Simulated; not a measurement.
Records of electronic-structure calculations.

```cif
data_mo2ncl2
_symmetry_space_group_name_H-M 'P 1'
_symmetry_Int_Tables_number 1
_cell_length_a 2.9607
_cell_length_b 2.9607
_cell_length_c 24.3835
_cell_angle_alpha 90.000
_cell_angle_beta 90.000
_cell_angle_gamma 120.000
_cell_volume 185.11
loop_
_atom_site_label
_atom_site_type_symbol
_atom_site_fract_x
_atom_site_fract_y
_atom_site_fract_z
_atom_site_occupancy
Cl1 Cl 0.33333 0.66667 0.36910 1
Mo2 Mo 0.66667 0.33333 0.44386 1
N3 N 0.00000 0.00000 0.50000 1
Mo4 Mo 0.33333 0.66667 0.55614 1
Cl5 Cl 0.66667 0.33333 0.63090 1
_calc_subject 'Mo2NCl2 MXene monolayer in a perpendicular field'
_calc_method 'plane-wave DFT, PBE-D3(BJ), built-in PAW (and 1 further level or step)'
_calc_program 'unnamed code'
_calc_settings_of_one_run 'cutoff 420 eV, 18×18×1 k-mesh, smearing width 0.05 eV, 1 layers, stack Mo2NCl2 MXene monolayer, PAW set soft 2'
_calc_cost '8 runs, 86 s in all on 4 threads of AMD EPYC 9R14 (Zen 4), shared host (the runs of this entry)'
_calc_notes 'The program’s warnings: xc potential rough in thin density. The first relaxation ran with spin and lost its moment, and the later runs have none; other magnetic states were not tried. Spin-orbit coupling is left out, which matters for the bands of elements this heavy. The MXene’s terminations sit over the metal atoms of its far layer; the site over carbon or nitrogen, which some compounds prefer, was not run.'
_calc_gap_without_field 'none'
_calc_work_function_upper_face '4.25 eV'
_calc_equivalent_conductor_thickness_atoms_held '8.22 Å'
```

[Logs are printed without paths, hosts, clocks, repeated set-up lines and the standing remarks that a program may print on its own settings, such as how far it seeks lower states.]

[Hosts, paths, dates, database ids (printed as entryN), source tags and the programs' standing remarks are cut or masked in the printed files.]

[Maps of the electrostatic potential energy from the program leave out the sawtooth potential of an applied field or a dipole correction, so their vacuum need not be flat; planar profiles and work functions include it.]
